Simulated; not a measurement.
## Lattice dynamics of TiSi (model cell, started as CsCl type)

Symmetry: Pm-3m, No. 221, cubic system. Conventional cell: a = 3.079 Å, b = 3.079 Å, c = 3.079 Å, α = 90.00°, β = 90.00°, γ = 90.00°. Nearest to Ti lie 8 Si at 2.67 Å. Si has 8 Ti at 2.67 Å nearest. Farther neighbours are not listed.

```xyz
2
Lattice="3.0785 0.0000 0.0000 0.0000 3.0785 0.0000 0.0000 0.0000 3.0785" Properties=species:S:1:pos:R:3 pbc="T T T"
Ti    0.0000    0.0000    0.0000
Si    1.5393    1.5393    1.5393
```

```
method                                                  : DFT PBEsol, scalar-relativistic, plane waves, PAW
program                                                 : unnamed code
settings of one run                                     : cutoff 420 eV, 12×12×12 k-mesh, 4×4×4 q-mesh, Methfessel-Paxton occupations, smearing width 0.15 eV
cost                                                    : 3 runs, 2 min in all on 4 threads of Arm Neoverse V2, shared host (the runs of this entry)
notes                                                   : The structure was built from a prototype and need not be the compound’s stable phase. The program’s warnings: vibrations at or below zero. With no gap, or one that is small against the smearing, the frequencies hang on the k mesh and the smearing, most of all near Kohn anomalies. The starting cell was built on a prototype and not taken from a measurement, so the phase need not exist. These are harmonic frequencies at zero temperature: anharmonic shifts, linewidths and thermal expansion are left out.
space group after relaxation (within 0.01 Å)            : Pm-3m
volume per atom                                         : 14.6 Å³
electronic character                                    : no gap on this mesh
highest optical mode at the zone centre (no LO-TO term) : 276 cm⁻¹
lowest optical zone-centre mode                         : 276 cm⁻¹
lowest mode on the q mesh (acoustic modes at Γ apart)   : -194 cm⁻¹
highest frequency on the path or at a solved wavevector : 305 cm⁻¹
imaginary modes on the 4×4×4 q mesh                     : yes
```

Modes are clearly imaginary (beyond 10i cm⁻¹) at 8 of the 10 irreducible wavevectors, most at q = (0, 0.25, 0.25) (193.6i cm⁻¹), so this structure is not a minimum of the energy. The optical modes at Γ form one degenerate level at 276 cm⁻¹.

[Logs are printed without paths, hosts, clocks, repeated set-up lines and the standing remarks that a program may print on its own settings, such as how far it seeks lower states.]

[Hosts, paths, dates, database ids (printed as entryN), source tags and the programs' standing remarks are cut or masked in the printed files.]
